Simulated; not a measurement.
## Phonon-limited resistivity of TaAs (I4_1md)

Aim: how strongly do electrons couple to phonons in TaAs (I4_1md), and what resistivity does that give?

Main program and level: unnamed code; DFT PBE, scalar-relativistic, plane waves, PAW.

## (1) The starting structure

The structure is tetragonal, space group I4_1md (No. 109). Conventional cell: a = 3.444 Å, b = 3.444 Å, c = 11.736 Å, α = 90.00°, β = 90.00°, γ = 90.00°. Ta has 6 As at 2.61 to 2.62 Å nearest. Nearest to As lie 6 Ta at 2.61 to 2.62 Å. Farther neighbours are not listed.

## (2) Relaxing cell and atoms

Lattice constant and positions set the bands and the force constants, so the cell is relaxed first.

input.yaml reads:

```yaml
crystal:
  lattice:
    - [-1.7218133622, 1.7218133622, 5.8679415361]
    - [1.7218133622, -1.7218133622, 5.8679415361]
    - [1.7218133622, 1.7218133622, -5.8679415361]
  atoms:
    - { symbol: Ta, position: [0.4999673, 0.9999673, 0.5] }
    - { symbol: Ta, position: [0.7499673, 0.7499673, 0.0] }
    - { symbol: As, position: [0.08263212, 0.58263212, 0.5] }
    - { symbol: As, position: [0.33263212, 0.33263212, 0.0] }
kpoints:
  mp_grid: { grid: [12, 12, 12] }
hamiltonian:
  xc: pbe
scf:
  occupations: { method: gaussian, width: 0.1 }
output:
  forces: true
  stress: true
  eigenvalues: true
  write_density: true
  write_potential: true
  elf: true
  volumetric_format: npy
relax:
  adjacent_minimum: "off"
  f_tol: 0.005
  max_steps: 80
  cell: { stress_tol: 0.05 }
```

Command:

```sh
$ dft run input.yaml --threads 4 --pin off --max-ram 10240MiB --backend cpu --events-out ev --progress --plain --runs-dir out
```

Numbers of over 12 decimals in the logs are rounded to 6 here.

What it wrote:

```text
basis.fft_grid_basis auto: the FFT boxes are laid along the combinations [[1, -1, 0], [0, 1, 0], [1, 0, 1]] of the cell's own vectors, 4.870, 6.353 and 3.444 Å long. The dense box has 36×45×24 points. Along the cell's own vectors, as sized, it would have 45×45×45, 2.34 times as many. Of the 8 symmetry operations that the crystal satisfies within crystal.symmetry.tolerance (time reversal apart; of a slab, those that k [...]
Engine: dft, aarch64-unknown-linux-gnu
Pseudopotentials: kind: paw
Pseudopotential: Ta, paw, valence charge 13, recommended cutoff 420 eV (normal), Ta.paw
Pseudopotential: As, paw, valence charge 15, recommended cutoff 420 eV (normal), As.paw
Functional definition: PBE
  parameter kappa = 0.804
  parameter beta = 0.066725
  exchange = pbe_x(kappa = kappa, mu = beta*pi^2/3)
  correlation = pbe_c(beta = beta)
Crystal: 4 atoms, lattice volume = 69.585 Å³
Basis set: ecut = 420 eV, 1371 PW (Γ), FFT grids on a1−a2, a2, a1+a3, exchange–correlation on 72×90×48 points (8 copies of the dense FFT grid, shifted against one another)
Bands: 34, of which v1, the nominal top of the filled ones, is band 28 counted from 1 (27 counted from 0)
Symmetry: 8 space group operations
Space group: I41md (ITA 109), of the structure as read, at distance tolerance 4.1e-5 Å
k-points: 163 of 1728 (time reversal used)
Non-local potential: Ta, projectors of the file, l = 0: 3, l = 1: 2, l = 2: 2, l = 3: 1
Non-local potential: As, projectors of the file, l = 0: 2, l = 1: 2, l = 2: 3, l = 3: 1
PAW form: soft (Blöchl's): semilocal exchange-correlation on the pseudo side does not see the compensation charge
PAW one-centre angular grid: Ta, 590 points (default); XC on 64 Gauss nodes
PAW one-centre angular grid: As, 590 points (default); XC on 64 Gauss nodes
Initial density: superposition of atomic densities (neutral atoms: chi_scale 0, normalization atom), corrected by the library's trained network
Initial wavefunctions: pseudopotential atomic-orbital guess
Functional: x = pbe(κ = 0.804, μ = 0.219515), c = pbe(β = 0.066725)
SCF iter   1: F=—  HF=-29578.952036 eV  |F-HF|=—  |Δ(HF+E_count)|=         —  Δρ=7.44e-3  dr2=3.38e-2  ethr=1.77e-3  ⟨swp⟩=5.2  Hψ=21765  notcnv=0
preconditioner: auto → Kerker (q_TF=auto, 2.631 Å⁻¹)  [metal: Δε(μ)=0.079 eV  Ē_g=7.542 eV  σ=0.100 eV  W_gap=0.38  n_scr=24 (ndim 8)  ℏωp=19.9 eV  f_vac=0.000  D(μ)=0.45/eV (n_scr^D=2)]
SCF iter   2: F=—  HF=-29578.948718 eV  |F-HF|=—  |Δ(HF+E_count)|=   3.32e-3  Δρ=4.14e-3  dr2=8.70e-3  ethr=6.03e-5  ⟨swp⟩=1.0  Hψ=6846  notcnv=0
SCF iter   3: F=—  HF=-29578.948780 eV  |F-HF|=—  |Δ(HF+E_count)|=   6.23e-5  Δρ=9.45e-4  dr2=5.14e-4  ethr=1.55e-5  ⟨swp⟩=3.0  Hψ=9590  notcnv=0
SCF iter   4: F=—  HF=-29578.948597 eV  |F-HF|=—  |Δ(HF+E_count)|=   1.84e-4  Δρ=3.64e-4  dr2=1.03e-4  ethr=9.17e-7  ⟨swp⟩=2.0  Hψ=9542  notcnv=0
SCF iter   5: F=—  HF=-29578.948581 eV  |F-HF|=—  |Δ(HF+E_count)|=   1.62e-5  Δρ=8.09e-5  dr2=6.18e-6  ethr=1.85e-7  ⟨swp⟩=2.0  Hψ=6506  notcnv=0
SCF iter   6: F=—  HF=-29578.948582 eV  |F-HF|=—  |Δ(HF+E_count)|=   1.75e-6  Δρ=1.70e-5  dr2=2.06e-7  ethr=1.10e-8  ⟨swp⟩=2.0  Hψ=6923  notcnv=0
SCF iter   7: F=-29578.948582 eV  HF=-29578.948582 eV  |F-HF|=3.84e-9  |Δ(HF+E_count)|=   2.99e-8  Δρ=3.65e-6  dr2=8.62e-9  ethr=1.79e-10  ⟨swp⟩=12.1  Hψ=35298  notcnv=0
SCF 1 converged in 7 iterations: F = -29578.948582 eV  dr2 = 8.62e-9
  greatest PAW one-centre occupation: 0.999 electrons in one spin orbital (limit 2), on the As atom at site 3 (counted from 0), in its partial waves of l = 2
relax step   1: F+E_penalty+E_count = -29578.94858236 eV  Δ(F+E_penalty+E_count) = +0.000e0 eV  max|allowed force component| = 2.374e-2 eV/Å  Δτ_max = 0.0000 Å  P = +2.127 GPa  Ω = 69.585 Å³  (7 SCF iters, dr2 threshold 1.00e-7 eV, accepted)
Crystal: 4 atoms, lattice volume = 71.277 Å³
Basis set: ecut = 420 eV, 1395 PW (Γ), FFT grids on a1−a2, a2, a1+a3, exchange–correlation on 72×90×48 points (8 copies of the dense FFT grid, shifted against one another)
Initial density: handed on by an earlier stage of this run
Initial wavefunctions: those handed on with the density
iter 1 solved again at ethr=5.96e-6 eV; its pass at ethr=3.10e-3 eV (dr2=3.34e-3 eV) is discarded
SCF iter   1: F=—  HF=-29578.947541 eV  |F-HF|=—  |Δ(HF+E_count)|=         —  Δρ=1.72e-3  dr2=3.25e-3  ethr=5.96e-6  ⟨swp⟩=1.7  Hψ=28819  notcnv=0
preconditioner: auto → Kerker (q_TF=auto, 2.621 Å⁻¹)  [metal: Δε(μ)=0.027 eV  Ē_g=7.351 eV  σ=0.100 eV  W_gap=0.15  n_scr=24 (ndim 8)  ℏωp=19.7 eV  f_vac=0.000  D(μ)=0.49/eV (n_scr^D=2)]
SCF iter   2: F=—  HF=-29578.946999 eV  |F-HF|=—  |Δ(HF+E_count)|=   5.41e-4  Δρ=1.01e-3  dr2=1.15e-3  ethr=5.81e-6  ⟨swp⟩=1.5  Hψ=5653  notcnv=0
SCF iter   3: F=—  HF=-29578.946671 eV  |F-HF|=—  |Δ(HF+E_count)|=   3.29e-4  Δρ=1.75e-4  dr2=2.82e-5  ethr=2.06e-6  ⟨swp⟩=2.0  Hψ=6862  notcnv=0
SCF iter   4: F=—  HF=-29578.946671 eV  |F-HF|=—  |Δ(HF+E_count)|=   6.82e-8  Δρ=4.79e-5  dr2=2.21e-6  ethr=5.03e-8  ⟨swp⟩=2.5  Hψ=9336  notcnv=0
SCF iter   5: F=—  HF=-29578.946670 eV  |F-HF|=—  |Δ(HF+E_count)|=   4.43e-7  Δρ=1.75e-5  dr2=2.97e-7  ethr=3.95e-9  ⟨swp⟩=2.0  Hψ=9765  notcnv=0
SCF iter   6: F=-29578.946670 eV  HF=-29578.946670 eV  |F-HF|=1.50e-8  |Δ(HF+E_count)|=   1.99e-7  Δρ=7.12e-6  dr2=5.09e-8  ethr=5.31e-10  ⟨swp⟩=8.1  Hψ=37273  notcnv=0
SCF 2 converged in 6 iterations: F = -29578.946670 eV  dr2 = 5.09e-8
  Residual-converged pass: ⟨swp⟩=1.2  Hψ=6229  notcnv=0  max |occ|·‖R‖ = 7.1e-9 eV (tolerance 1.0e-8 eV)  dr2=5.09e-8  dr2_onsite=1.44e-8  max |Δocc| = 7.6e-12
relax step   2: F+E_penalty+E_count = -29578.94667011 eV  Δ(F+E_penalty+E_count) = +1.912e-3 eV  max|allowed force component| = 3.157e-2 eV/Å  Δτ_max = 0.0047 Å  P = -2.298 GPa  Ω = 71.277 Å³  energy of the carried Pulay correction = -4.555e-4 eV  (6 SCF iters, dr2 threshold 4.00e-7 eV, rejected (line search))
Crystal: 4 atoms, lattice volume = 70.380 Å³
iter 1 solved again at ethr=1.42e-6 eV; its pass at ethr=3.10e-3 eV (dr2=7.98e-4 eV) is discarded
SCF iter   1: F=—  HF=-29578.954513 eV  |F-HF|=—  |Δ(HF+E_count)|=         —  Δρ=8.66e-4  dr2=8.24e-4  ethr=1.42e-6  ⟨swp⟩=2.3  Hψ=25802  notcnv=0
preconditioner: auto → Kerker (q_TF=auto, 2.626 Å⁻¹)  [metal: Δε(μ)=0.025 eV  Ē_g=7.413 eV  σ=0.100 eV  W_gap=0.14  n_scr=24 (ndim 8)  ℏωp=19.8 eV  f_vac=0.000  D(μ)=0.48/eV (n_scr^D=2)]
SCF iter   2: F=—  HF=-29578.954377 eV  |F-HF|=—  |Δ(HF+E_count)|=   1.36e-4  Δρ=5.02e-4  dr2=2.84e-4  ethr=1.42e-6  ⟨swp⟩=1.6  Hψ=5714  notcnv=0
SCF iter   3: F=—  HF=-29578.954293 eV  |F-HF|=—  |Δ(HF+E_count)|=   8.32e-5  Δρ=8.83e-5  dr2=7.69e-6  ethr=5.07e-7  ⟨swp⟩=2.0  Hψ=6852  notcnv=0
SCF iter   4: F=—  HF=-29578.954292 eV  |F-HF|=—  |Δ(HF+E_count)|=   1.40e-6  Δρ=2.75e-5  dr2=7.39e-7  ethr=1.37e-8  ⟨swp⟩=2.0  Hψ=9659  notcnv=0
SCF iter   5: F=—  HF=-29578.954291 eV  |F-HF|=—  |Δ(HF+E_count)|=   1.17e-6  Δρ=1.02e-5  dr2=9.04e-8  ethr=1.32e-9  ⟨swp⟩=2.0  Hψ=9764  notcnv=0
SCF iter   6: F=—  HF=-29578.954291 eV  |F-HF|=—  |Δ(HF+E_count)|=   2.70e-8  Δρ=3.67e-6  dr2=1.24e-8  ethr=1.61e-10  ⟨swp⟩=2.0  Hψ=9606  notcnv=0
SCF iter   7: F=—  HF=-29578.954291 eV  |F-HF|=—  |Δ(HF+E_count)|=   1.06e-9  Δρ=6.73e-7  dr2=4.31e-10  ethr=2.21e-11  ⟨swp⟩=2.0  Hψ=7174  notcnv=0
SCF iter   8: F=-29578.954291 eV  HF=-29578.954291 eV  |F-HF|=1.82e-11  |Δ(HF+E_count)|=  2.18e-11  Δρ=1.17e-7  dr2=1.16e-11  ethr=1.00e-12  ⟨swp⟩=6.0  Hψ=26088  notcnv=0
SCF 3 converged in 8 iterations: F = -29578.954291 eV  dr2 = 1.16e-11
  greatest PAW one-centre occupation: 0.999 electrons in one spin orbital (limit 2), on the As atom at site 2 (counted from 0), in its partial waves of l = 2
relax step   3: F+E_penalty+E_count = -29578.95429074 eV  Δ(F+E_penalty+E_count) = -5.708e-3 eV  max|allowed force component| = 2.183e-3 eV/Å  Δτ_max = 0.0024 Å  P = -0.038 GPa  Ω = 70.380 Å³  energy of the carried Pulay correction = -2.153e-4 eV  (8 SCF iters, accepted)
[...]
relax step   4: F+E_penalty+E_count = -29578.95429921 eV  Δ(F+E_penalty+E_count) = -8.465e-6 eV  max|allowed force component| = 3.096e-3 eV/Å  Δτ_max = 0.0003 Å  P = +0.006 GPa  Ω = 70.365 Å³  energy of the carried Pulay correction = -2.112e-4 eV  (6 SCF iters, accepted)
Initial wavefunctions: pseudopotential atomic-orbital guess (no wavefunctions were taken with the density)
iter 1 solved again at ethr=2.10e-8 eV; its pass at ethr=3.10e-3 eV (dr2=1.18e-5 eV) is discarded
SCF iter   1: F=—  HF=-29578.954490 eV  |F-HF|=—  |Δ(HF+E_count)|=         —  Δρ=1.13e-4  dr2=2.10e-7  ethr=2.10e-8  ⟨swp⟩=3.4  Hψ=36406  notcnv=0
preconditioner: auto → Kerker (q_TF=auto, 2.626 Å⁻¹)  [metal: Δε(μ)=0.026 eV  Ē_g=7.422 eV  σ=0.100 eV  W_gap=0.14  n_scr=24 (ndim 8)  ℏωp=19.8 eV  f_vac=0.000  D(μ)=0.47/eV (n_scr^D=2)]
SCF iter   2: F=—  HF=-29578.954512 eV  |F-HF|=—  |Δ(HF+E_count)|=   2.19e-5  Δρ=5.77e-5  dr2=5.84e-8  ethr=3.75e-10  ⟨swp⟩=2.4  Hψ=9628  notcnv=0
SCF iter   3: F=—  HF=-29578.954520 eV  |F-HF|=—  |Δ(HF+E_count)|=   7.94e-6  Δρ=6.23e-6  dr2=8.17e-10  ethr=1.04e-10  ⟨swp⟩=1.8  Hψ=6863  notcnv=0
SCF iter   4: F=—  HF=-29578.954520 eV  |F-HF|=—  |Δ(HF+E_count)|=   8.95e-8  Δρ=6.35e-7  dr2=7.74e-11  ethr=1.46e-12  ⟨swp⟩=2.0  Hψ=9631  notcnv=0
iter 5 did not close the SCF: its close was put off for the readings that it lacked (scf_convergence_deferred on its scf_iter line)
SCF iter   5: F=-29578.954520 eV  HF=-29578.954520 eV  |F-HF|=2.18e-11  |Δ(HF+E_count)|=  3.71e-10  Δρ=5.77e-8  dr2=2.47e-12  ethr=1.00e-12  ⟨swp⟩=1.0  Hψ=5542  notcnv=0
SCF iter   6: F=-29578.954520 eV  HF=-29578.954520 eV  |F-HF|=1.09e-11  |Δ(HF+E_count)|=  1.46e-11  Δρ=1.89e-8  dr2=2.78e-13  ethr=1.00e-12  ⟨swp⟩=4.0  Hψ=21439  notcnv=0
SCF 5 converged in 6 iterations: F = -29578.954520 eV  dr2 = 2.78e-13
relax step   5: F+E_penalty+E_count = -29578.95451984 eV  Δ(F+E_penalty+E_count) = -2.206e-4 eV  max|allowed force component| = 3.097e-3 eV/Å  Δτ_max = 0.0000 Å  P = +0.009 GPa  Ω = 70.365 Å³  stress off target by 2.58e-2 GPa  SCF on the basis re-selected at this cell (its energy is not comparable with the rows above)  (6 SCF iters)
basis re-selected at this cell: Δ(F+E_penalty+E_count) = -2.206e-4 eV, ΔP = +0.003 GPa vs the last step (what re-selecting the basis moved, of the pressure what is left beyond the Pulay correction that the steps carried, after the strain that the cell walked since its last selection, with what the two solves' SCF thresholds leave and, on support functions, any second-order correction that the steps lacked; it is no m [...]
SCF converged after 6 iterations
Free energy (F): -29578.954520 eV
Harris-Foulkes:  -29578.954520 eV  (|F-HF|=1.09e-11)
Internal energy: -29578.952152 eV  (E = F + TS)
E sigma→0 (E₀):  -29578.953336 eV
Entropy (-TS):   -0.002368 eV (-0.592 meV/atom)
Fermi energy:    16.841354 eV
--- Per-component energies (eV) ---
  E_band       = -564.202583
  E_kinetic    = 942.210878
  E_local      = -4078.546375  (includes V_loc(G=0)·N_el)
  E_nonlocal   = -1311.349900
  E_hartree    = 2109.591143
  E_xc         = -597.759761
  E_vxc        = -570.153612  (∫ρ·V_xc dr)
  E_paw        = -20465.777850  (= ΣΔE_a)
  E_vpaw       = 234.453857  (= ΣTr[D̂ρ^β])
  E_aug_tail   = 0.000308  (compensation charges beyond the density's cutoff)
  E_ewald      = -6177.320595
  E_smearing   = -0.002368  (= −TS)
  E_closure    = 0.000000  (closes the sum)
  Σ components = -29578.954520   (vs F -29578.954520, Δ=0.00e0)
--- Forces (eV/Å), atoms counted from 1 ---
  atom   1  Ta     0.00000000    -0.00000000     0.00309682
  atom   2  Ta    -0.00000000     0.00000000     0.00309682
  atom   3  As     0.00000000    -0.00000000    -0.00309685
  atom   4  As    -0.00000000     0.00000000    -0.00309685
  max |Σ_I F_I| component: 5.38e-8 eV/Å
--- Stress (GPa, compression-positive) ---
        0.000756       0.000000      -0.000000
        0.000000       0.000756      -0.000000
       -0.000000       0.000000       0.025843
  P = ⅓ Tr σ = 0.0091 GPa (0.091 kbar)
--- Band table (eV; the first three rows and the last of 163) ---
  k-point 0: bands = [... 24 lower, 14.5307, 14.9388, 15.2000, 15.2000, 17.7204, 18.3845, 19.1549, 19.8616, ... 2 higher]
  k-point 1: bands = [... 24 lower, 14.2426, 14.7632, 15.3534, 15.5371, 17.4228, 18.0027, 19.3232, 19.5080, ... 2 higher]
  k-point 2: bands = [... 24 lower, 13.7315, 15.0434, 15.8111, 15.9595, 17.1600, 17.2241, 19.0056, 19.6845, ... 2 higher]
  k-point 162: bands = [... 24 lower, 14.0883, 14.0883, 15.8743, 15.8743, 18.0340, 18.0340, 19.1099, 19.1099, ... 2 higher]
--- Relaxed structure (4 steps of the walk, 3 accepted, 1 SCFs on fresh bases) ---
  F+E_penalty+E_count = -29578.95451984 eV   max|allowed force component| = 3.097e-3 eV/Å   (the final SCF, on the basis selected at the relaxed cell)
  cell:  # Å, volume = 70.3647 Å³
    - [-1.731109, 1.731109, 5.870106]
    - [1.731109, -1.731109, 5.870106]
    - [1.731109, 1.731109, -5.870106]
  atoms:
    - { symbol: Ta, position: [0.500149, 1.000149, 0.500000] }
    - { symbol: Ta, position: [0.750149, 0.750149, 0] }
    - { symbol: As, position: [0.082451, 0.582451, 0.5] }
    - { symbol: As, position: [0.332451, 0.332451, 0] }
```

Wall time 49 s (4 threads of Arm Neoverse V2, shared host); peak memory 0.61 GiB; 3.2 min of CPU time.

The steps of the relaxation:

| step | energy less that of the first step (eV) | largest force component (eV/Å) | pressure (GPa) | volume (Å³) |
| --- | --- | --- | --- | --- |
| 1 | 0.0000 | 0.0237 | 2.13 | 69.59 |
| 2 | 0.0019 | 0.0316 | -2.30 | 71.28 |
| 3 | -0.0057 | 0.0022 | -0.04 | 70.38 |
| 4 | -0.0057 | 0.0031 | 0.01 | 70.36 |
| 5* | -0.0059 | 0.0031 | 0.01 | 70.36 |

Relaxation steps marked * repeat the geometry before them on a plane-wave basis chosen anew for their cell, so energy and pressure can jump there. Relaxation step 2 was tried and not accepted.

Forces are held to the 8 operations that the run works with; a distortion that breaks them can't arise in this run.

| conventional cell, symmetrised | before | after | change |
| --- | --- | --- | --- |
| a (Å) | 3.444 | 3.462 | +0.5 % |
| b (Å) | 3.444 | 3.462 | +0.5 % |
| c (Å) | 11.736 | 11.740 | +0.0 % |
| volume (Å³/atom) | 17.40 | 17.59 | +1.1 % |

Numbers from this step:

| Property | Result |
| --- | --- |
| pressure | 0.009118 GPa |
| volume per atom | 17.59 Å³ |
| metallic on mesh | yes |
| gap on the k-mesh | 0 eV |

Electrostatic potential energy in the ac plane of the conventional cell at fractional y = 0.500, with atoms of Ta and As within 0.2 Å of it. With pseudopotentials it is smooth inside the atoms' cores, unlike the true potential.

Values in eV, 24 rows by 14 columns, each cell a mean:
```
 18  17  12   1 -14 -34 -44 -45 -42 -26  -8   6  14  18
 20  19  17  12   5  -4 -10 -12  -8   0   8  14  18  19
 19  18  18  17  16  14  13  12  13  15  16  18  18  19
  7   9  12  14  16  17  17  18  17  17  16  14  11   8
-26 -21 -10   1  10  15  17  17  17  14   8  -2 -14 -23
-48 -46 -33 -12   3  13  16  17  15  10  -2 -19 -40 -47
-45 -42 -27  -9   5  13  16  17  16  11   1 -14 -34 -44
-12  -9  -1   6  11  12  12  12  12  12  10   4  -4 -10
 12  13  13  10   4   1   3   5   3   1   7  12  13  13
 18  17  14   5   0  13  20  20  19   7   0   9  15  17
 18  17  14   7   0   9  17  19  16   4   1  10  16  17
 17  17  16  14   9   4   2   2   2   5  11  15  17  17
 17  17  18  18  18  17  16  16  17  17  18  18  18  17
 12  13  15  17  18  19  20  20  20  19  18  17  14  12
  5   3   2   8  15  18  19  20  19  17  13   5   1   4
 20  19   7   0   9  16  18  19  18  15   5   0  13  20
 18  15   4   1  11  16  18  18  18  15   7   0   9  17
  3   3   6  12  16  18  18  18  18  17  15  10   4   3
 16  16  18  18  19  19  19  19  19  19  19  18  17  16
 20  20  20  20  20  20  20  20  20  20  20  20  20  20
 20  20  20  20  19  19  19  19  19  19  19  20  20  20
 19  19  18  16  14  11   8   8   9  12  15  17  18  19
 18  17  14   8  -2 -14 -23 -26 -21  -9   2  11  16  18
 18  16  11  -2 -19 -41 -48 -48 -47 -33 -12   4  13  17
```
Columns run along a (3.5 Å; values clipped at the 3rd and 97th percentile), rows up along c (11.7 Å), edges of the conventional cell, whose origin can differ from the input's. Atoms in or near the plane, at fractional coordinates: Ta at (0.00, 0.75), Ta at (0.50, 0.00), As at (0.00, 0.33), As at (0.50, 0.58).

Valence density in the ac plane of the conventional cell at fractional y = 0.500, with atoms of Ta and As within 0.2 Å of it. It is the smooth field of the valence electrons, not physical close to the nuclei.

Ten steps, logarithmic in the rise over the least value, from '_' (0 e/Å³) to '@' (24 e/Å³), each cell a mean:
```
____..::==++******++--....__
______..::--======--....____
__________..........________
::......______________......
++++==::..________....--==++
****++==::..______..::++****
****++--::..........::==++**
====--::......::......::--==
......::::==++++==--::......
__....::==##@@@@%%**--::..__
__....::--**%%@@%%++--::..__
____....::::------::......__
....______________________..
......________________......
++==--::..__________..::--++
@@%%**--....______..::==##@@
@@%%++--::..____....::--**%%
==--::......______....::::--
____________________________
____________________________
____________________________
__________....::....________
____....--==++++++==::..____
____..::++********++==::..__
```
Columns run along a (3.5 Å), rows up along c (11.7 Å), edges of the conventional cell, whose origin can differ from the input's. Atoms in or near the plane, at fractional coordinates: Ta at (0.00, 0.75), Ta at (0.50, 0.00), As at (0.00, 0.33), As at (0.50, 0.58).

ELF in the ac plane of the conventional cell at fractional y = 0.500, with atoms of Ta and As within 0.2 Å of it. It is the smooth field of the valence electrons, not physical close to the nuclei.

Ten even steps from '0' (0.07) to '9' (0.68), each cell a mean:
```
53238975896224
76433566643356
66653211224566
43323222232233
88631122211478
36972133213895
58962356423797
65435899974356
12479877798632
24788522368863
24788533478863
34578877788754
65444444444456
99752000013689
77875200136787
23688521368742
34799743589863
77898754579987
44555555555544
00023577653100
00013566642100
11111233321111
33114788863123
43138952697223
```
Columns run along a (3.5 Å), rows up along c (11.7 Å), edges of the conventional cell, whose origin can differ from the input's. Atoms in or near the plane, at fractional coordinates: Ta at (0.00, 0.75), Ta at (0.50, 0.00), As at (0.00, 0.33), As at (0.50, 0.58).

The largest force is now 0.0031 eV/Å and the largest stress component 0.026 GPa.

[end of part 1 of 4]

[Logs are printed without paths, hosts, clocks, repeated set-up lines and the standing remarks that a program may print on its own settings, such as how far it seeks lower states.]

[Hosts, paths, dates, database ids (printed as entryN), source tags and the programs' standing remarks are cut or masked in the printed files.]
